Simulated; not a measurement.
# HfTe2 (model cell, started as fluorite), mode at q = (0, -0.5, -0.5) of 107.5i cm⁻¹, pattern of space group no. 137: energy from the parent against largest atomic shift, fitted and tested on a withheld row

System: HfTe2 (model cell, started as fluorite), mode at q = (0, -0.5, -0.5) of 107.5i cm⁻¹, pattern of space group no. 137, 2 Hf and 4 Te in the cell. Cell as run: a = 4.942, b = 4.942, c = 6.988 Å, angles 90.0, 90.0, 90.0°, 6 atoms. From the study “What HfTe2 (model cell, started as fluorite) distorts into”.

Method: DFT PBEsol, scalar-relativistic, plane waves, PAW; PAW set soft_1. Settings shared by all rows: cutoff 420 eV, Methfessel-Paxton occupations, smearing width 0.2 eV. Each path keeps the symmetry of its pattern, so a lower phase may lie along a pattern not tried. Spin-orbit coupling is left out, which can matter for the heavy elements here. The starting cell was built on a prototype and not taken from a measurement, so the phase need not exist.

Computed values, one withheld:

```csv
largest atomic shift (Å),energy from the parent (meV/atom)
0,0.0
0.04,-2.8
0.08,-9.7
0.14,-24.5
0.22,-40.4
0.32,-44.5
0.45,?
0.6,78.6
```

**Question.** Choose a law, fit it, and give the withheld energy from the parent (largest atomic shift = 0.45 Å).

**Law.** Measured from the parent, where it is zero, the energy is expanded in even powers of the amplitude, as for a mode whose two signs are alike. In symbols, E = c2 u² + c4 u⁴ + c6 u⁶, with energy from the parent in meV/atom.

**Fit.** Least squares on 6 rows gives c2 = -1355.82, c4 = 10884.8 and c6 = -18089.4.

```csv
largest atomic shift (Å),computed,fit,computed − fit
0.04,-2.8,-2.14,-0.66
0.08,-9.7,-8.24,-1.46
0.14,-24.5,-22.53,-1.97
0.22,-40.4,-42.17,1.77
0.32,-44.5,-44.12,-0.38
0.6,78.6,78.60,0.00
```

The quadratic term is negative, so the parent is unstable along this mode; the fit's minimum lies at u = 0.278 Å, 48.1 meV/atom down.

**Prediction.** At largest atomic shift = 0.45 Å the law predicts 21.58 meV/atom. The computed value is -11.3 meV/atom, 32.88 below the prediction. The row lies between fitted rows, so this is an interpolation. The miss is 26 times the rms residual of the fit, 1.27.

So the prediction fails: the law follows the fitted rows but not this one.

Wall times in the study that this comes from, which may hold more runs than are used here (PBEsol, HfTe2, cutoff 420 eV), all on 4 threads of Arm Neoverse V1, shared host:

| run | atoms | k-mesh | q-mesh | runs | wall time |
| --- | --- | --- | --- | --- | --- |
| SCF | 3 | 4×4×4 | – | 1 | 0.89 s |
| cell relaxation | 3 | 10×10×10 | – | 1 | 11 s |
| cell relaxation | 3 | 12×12×12 | – | 1 | 14 s |
| DFPT phonons | 3 | 12×12×12 | – | 1 | 52 s |
| DFPT phonons | 3 | 12×12×12 | 4×4×4 | 1 | 49 min |
| SCF | 6 | 8×8×6 | – | 8 | 15 to 21 s each |

[Logs are printed without paths, hosts, clocks, repeated set-up lines and the standing remarks that a program may print on its own settings, such as how far it seeks lower states.]

[Hosts, paths, dates, database ids (printed as entryN), source tags and the programs' standing remarks are cut or masked in the printed files.]
